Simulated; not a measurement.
**What other settings do to the phonons of BiB (model cell, started as CsCl type)**

Aim: a phonon run on BiB (model cell, started as CsCl type) at the usual settings, then tests of other inputs against it.

Method: DFT r2SCAN, scalar-relativistic, plane waves, PAW.

This is a report of a sequence of runs, with most program output left out.

The structure was built from a prototype and need not be the compound's stable phase.

**1. The starting structure**

Symmetry: Pm-3m, No. 221, cubic system. Conventional cell: a = 3.349 Å, b = 3.349 Å, c = 3.349 Å, α = 90.00°, β = 90.00°, γ = 90.00°. B has 8 Bi at 2.90 Å nearest. Nearest to Bi lie 8 B at 2.90 Å. Farther neighbours are not listed.

Structure file:

```cif
data_structure
_symmetry_space_group_name_H-M 'Pm-3m'
_symmetry_Int_Tables_number 221
_cell_length_a 3.3489
_cell_length_b 3.3489
_cell_length_c 3.3489
_cell_angle_alpha 90.000
_cell_angle_beta 90.000
_cell_angle_gamma 90.000
_cell_volume 37.56
loop_
_atom_site_label
_atom_site_type_symbol
_atom_site_symmetry_multiplicity
_atom_site_Wyckoff_symbol
_atom_site_fract_x
_atom_site_fract_y
_atom_site_fract_z
_atom_site_occupancy
B1 B 1 a 0.00000 0.00000 0.00000 1
Bi1 Bi 1 b 0.50000 0.50000 0.50000 1
```

**2. Modes at Γ**

The cell comes from relaxations at this level that are not shown. The zone centre comes first: it holds the modes that light can see, as far as symmetry allows. No field response is asked, since the mesh shows no gap.

Input file input.yaml:

```yaml
crystal:
  lattice:
    - [3.3489211864, 0.0, 0.0]
    - [0.0, 3.3489211864, 0.0]
    - [0.0, 0.0, 3.3489211864]
  atoms:
    - { symbol: B, position: [0.0, 0.0, 0.0] }
    - { symbol: Bi, position: [0.5, 0.5, 0.5] }
kpoints:
  mp_grid: { grid: [12, 12, 12] }
hamiltonian:
  xc: r2scan
scf:
  occupations: { method: methfessel_paxton, width: 0.2 }
output:
  eigenvalues: true
phonons:
  method: dfpt
```

The run is started by

```
$ dft run input.yaml --threads 4 --pin off --max-ram 7168MiB --backend cpu --events-out ev --progress --plain --runs-dir out
```

Wall time 34 s (4 threads of Arm Neoverse V1, shared host); peak memory 1 GiB; 2.2 min of CPU time.

Numbers from this step:

| Property | Result |
| --- | --- |
| volume per atom | 18.78 Å³ |
| gap on the k-mesh | 0 eV |
| sum-rule residual before enforcement | 2.25e-4 eV/Å² |
| point group | m-3m |
| highest optical mode at the zone centre (no LO-TO term) | -129.0 cm⁻¹ |
| lowest optical zone-centre mode | -129.0 cm⁻¹ |

Patterns of degenerate modes are one choice out of their space. Modes at Γ, with each element's share of the kinetic energy (negative means imaginary):

```
mode  frequency (cm⁻¹)  symmetry  B %  Bi %
   1            -129.0       T1u   95     5
   2            -129.0       T1u   95     5
   3            -129.0       T1u   95     5
   4               0.0  acoustic    5    95
   5               0.0  acoustic    5    95
   6               0.0  acoustic    5    95
```

Displacements in mode 1 (-129.0 cm⁻¹), the largest set to 1:
```
B1   0.00  0.00  1.00
Bi2  0.00  0.00 -0.05
```

Before it was imposed, the acoustic sum rule was missed by 2.3e-4 eV/Å². Small misses are needed for a sound result but don't prove that mesh and cutoff are converged. The lowest optical mode is imaginary, 129.0i cm⁻¹, so the energy falls along it.

**3. The dispersion**

Stability and thermal properties need the whole zone. Linear response on a 4×4×4 q mesh gives force constants as far as a supercell of that size would.

Edit input.yaml of step 2 so:

```diff
@@ -18 +18,8 @@
   method: dfpt
+  qmesh: [4, 4, 4]
+  temperatures: { t_max: 1000, t_step: 50 }
+  qpath:
+    path:
+      - [[0.0, 0.0, 0.0], [0.0, 0.5, 0.0], [0.5, 0.5, 0.0], [0.0, 0.0, 0.0], [0.5, 0.5, 0.5], [0.0, 0.5, 0.0]]
+      - [[0.5, 0.5, 0.5], [0.5, 0.5, 0.0]]
+    npoints: 10
```

The job ended after 22 min (4 threads; peak memory 2.1 GiB; 87 min of CPU time).

This step gave:

- lowest frequency on the path: -266.0 cm⁻¹
- highest frequency on the path or at a solved wavevector: 244.4 cm⁻¹
- lowest mode on the q mesh (acoustic modes at Γ apart): -266.0 cm⁻¹

Frequencies (cm⁻¹) solved at each irreducible wavevector; negative means imaginary. Frequencies by wavevector, by row:

```
q in reciprocal lattice units  star  mode 1  mode 2  mode 3  mode 4  mode 5  mode 6
                        0 0 0     1    -129    -129    -129       0       0       0
                     0 0 0.25     6  -142.6  -142.6     -65   -24.3   -24.3    92.2
                     0 0 -0.5     3   -35.5   -35.5    74.9    74.9    85.5     114
                  0 0.25 0.25    12  -151.6    -147   -43.4   -42.1    62.3   105.2
                  0 0.25 -0.5    12    -155    -108   -54.2    15.3    56.8    83.8
                  0 -0.5 -0.5     3    -266    -206    -206     -74      87      87
               0.25 0.25 0.25     8  -120.8   -97.3   -97.3    61.8    61.8    79.8
               0.25 0.25 -0.5    12  -241.8   -92.3    49.5      56    87.2   120.4
               0.25 -0.5 -0.5     6  -162.6   -15.5    49.8    49.8    87.5    87.5
               -0.5 -0.5 -0.5     1    97.3    97.3    97.3   244.4   244.4   244.4
```

Symmetry leaves 10 wavevectors to solve. The lowest mode among them, the acoustic zeros apart, lies at q = (0, -0.5, -0.5) and is imaginary, 266.0i cm⁻¹, so the energy falls along it.

**4. Test: one atom moved**

The change under test: one atom moved. Away from rest the second derivatives are not those of a minimum. Against the base run the input also has no q mesh and a cap on SCF iterations.

input.yaml, the sections that differ from step 3:

```yaml
crystal:
  lattice:
    - [3.3489211864, 0.0, 0.0]
    - [0.0, 3.3489211864, 0.0]
    - [0.0, 0.0, 3.3489211864]
  atoms:
    - { symbol: B, position: [0.0238882899, 0.0, 0.0] }
    - { symbol: Bi, position: [0.5, 0.5, 0.5] }
scf:
  occupations: { method: methfessel_paxton, width: 0.2 }
  max_iter: 70
phonons:
  method: dfpt
# kpoints, hamiltonian, output: as in step 3
```

The job ended after 2.7 min (4 threads; peak memory 1.6 GiB; 11 min of CPU time).

The run finished. A setting was moved off its sound value on purpose, so it serves as a test and not as the result.

The fault put into the input: an atom off its rest position.

**5. Test: listed wavevectors**

The change under test: listed wavevectors. Wavevectors can be solved one by one, with no interpolation.

input.yaml, the sections that differ from step 4:

```yaml
crystal:
  lattice:
    - [3.3489211864, 0.0, 0.0]
    - [0.0, 3.3489211864, 0.0]
    - [0.0, 0.0, 3.3489211864]
  atoms:
    - { symbol: B, position: [0.0, 0.0, 0.0] }
    - { symbol: Bi, position: [0.5, 0.5, 0.5] }
scf:
  occupations: { method: methfessel_paxton, width: 0.2 }
phonons:
  method: dfpt
  qpoints: [[0.5, 0, 0], [0.5, 0.5, 0], [0.25, 0, 0]]
# kpoints, hamiltonian, output: as in step 4
```

The job ended after 4 min (4 threads; peak memory 1.6 GiB).

The run was cut off at the time limit after its SCF cycle had converged; no result of it is taken.

**6. Test: cold smearing 0.2 eV**

The change under test: cold smearing 0.2 eV. Smearing changes how the states near the Fermi level or the gap screen a displacement. Against the base run the input also has a 2×2×2 q mesh.

input.yaml, the sections that differ from step 5:

```yaml
scf:
  occupations: { method: cold, width: 0.2 }
phonons:
  method: dfpt
  qmesh: [2, 2, 2]
  temperatures: { t_max: 1000, t_step: 50 }
  qpath:
    path:
      - [[0.0, 0.0, 0.0], [0.0, 0.5, 0.0], [0.5, 0.5, 0.0], [0.0, 0.0, 0.0], [0.5, 0.5, 0.5], [0.0, 0.5, 0.0]]
      - [[0.5, 0.5, 0.5], [0.5, 0.5, 0.0]]
    npoints: 10
# crystal, kpoints, hamiltonian, output: as in step 5
```

Wall time 3.5 min (4 threads); peak memory 1.3 GiB.

This step gave:

| Item | Value |
| --- | --- |
| sum-rule residual before enforcement | 2.29e-4 eV/Å² |
| lowest frequency on the path | -262.7 cm⁻¹ |
| highest frequency on the path or at a solved wavevector | 242.1 cm⁻¹ |
| highest optical mode at the zone centre (no LO-TO term) | -155.6 cm⁻¹ |
| lowest optical zone-centre mode | -155.6 cm⁻¹ |
| lowest mode on the q mesh (acoustic modes at Γ apart) | -262.7 cm⁻¹ |

Frequencies (cm⁻¹) solved at each irreducible wavevector; negative means imaginary. Frequencies by wavevector, by row:

```
q in reciprocal lattice units  star  mode 1  mode 2  mode 3  mode 4  mode 5  mode 6
                        0 0 0     1  -155.6  -155.6  -155.6       0       0       0
                     0 0 -0.5     3   -35.2   -35.2    75.8    75.8    82.8   112.6
                  0 -0.5 -0.5     3  -262.7  -196.6  -196.6   -72.7    87.2    87.2
               -0.5 -0.5 -0.5     1      98      98      98   242.1   242.1   242.1
```

Patterns of degenerate modes are one choice out of their space. The modes at Γ (shares of kinetic energy by element, %) (negative means imaginary):

```
mode  frequency (cm⁻¹)  symmetry  B %  Bi %
   1            -155.6       T1u   95     5
   2            -155.6       T1u   95     5
   3            -155.6       T1u   95     5
   4               0.0  acoustic    5    95
   5               0.0  acoustic    5    95
   6               0.0  acoustic    5    95
```

With cold smearing 0.2 eV the modes at Γ move by up to 26.6 cm⁻¹.

**7. Outcome**

```
highest optical mode at the zone centre (no LO-TO term), base                 : -129 cm⁻¹
lowest optical zone-centre mode, base                                         : -129 cm⁻¹
highest optical mode at the zone centre (no LO-TO term), cold smearing 0.2 eV : -156 cm⁻¹
lowest optical zone-centre mode, cold smearing 0.2 eV                         : -156 cm⁻¹
```

Of the tests that ran, the largest move (55.9 cm⁻¹) comes with one atom moved. With one atom moved the modes at Γ move by up to 55.9 cm⁻¹, and the result is not to be trusted. With listed wavevectors the run was stopped at its time limit after 240 s, which says nothing on the setting. With cold smearing 0.2 eV the modes at Γ move by up to 26.6 cm⁻¹. The base run itself has imaginary modes: it ran to its end, but the structure is not a minimum. With no gap, or one that is small against the smearing, the frequencies hang on the k mesh and the smearing, most of all near Kohn anomalies. Spin-orbit coupling is left out, which can matter for the heavy elements here. A phonon run warned that its eigensolver left some bands unconverged in a pass. The starting cell was built on a prototype and not taken from a measurement, so the phase need not exist. These are harmonic frequencies at zero temperature: anharmonic shifts, linewidths and thermal expansion are left out.

[Logs are printed without paths, hosts, clocks, repeated set-up lines and the standing remarks that a program may print on its own settings, such as how far it seeks lower states.]

[Hosts, paths, dates, database ids (printed as entryN), source tags and the programs' standing remarks are cut or masked in the printed files.]
